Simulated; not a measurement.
Computed results, one entry a study.

```
CaSe(001) slab, 2 layers: relaxing the cell for a phonon run
1.0
     2.87470    2.87470    0.00000
    -2.87470    2.87470    0.00000
     0.00000    0.00000   29.72001
Ca Se
2 2
Direct
  0.00000 0.00000 0.22283
  0.50000 0.50000 0.31418
  0.50000 0.50000 0.21623
  0.00000 0.00000 0.32079
# method: DFT PBEsol, scalar-relativistic, plane waves, PAW; PAW set soft_1
# program: unnamed code
# settings of one run: cutoff 420 eV, 8×8×1 k-mesh, fixed occupations, PAW set soft 1
# cost: 3 runs, 38 s in all on 4 threads of Arm Neoverse V2, shared host (the runs of this entry)
# notes: Values taken over the cell’s volume include its vacuum. The PAW files were made for PBE and serve the other functionals too. The starting cell was built on a prototype and not taken from a measurement.
# space group after relaxation (within 0.01 Å): P4/nmm
# lattice constant a: 4.065 Å
# lattice constant b: 4.065 Å
# area per atom: 4.13 Å²
# gap on the k-mesh: 2.23 eV
```

[Logs are printed without paths, hosts, clocks, repeated set-up lines and the standing remarks that a program may print on its own settings, such as how far it seeks lower states.]

[Hosts, paths, dates, database ids (printed as entryN), source tags and the programs' standing remarks are cut or masked in the printed files.]
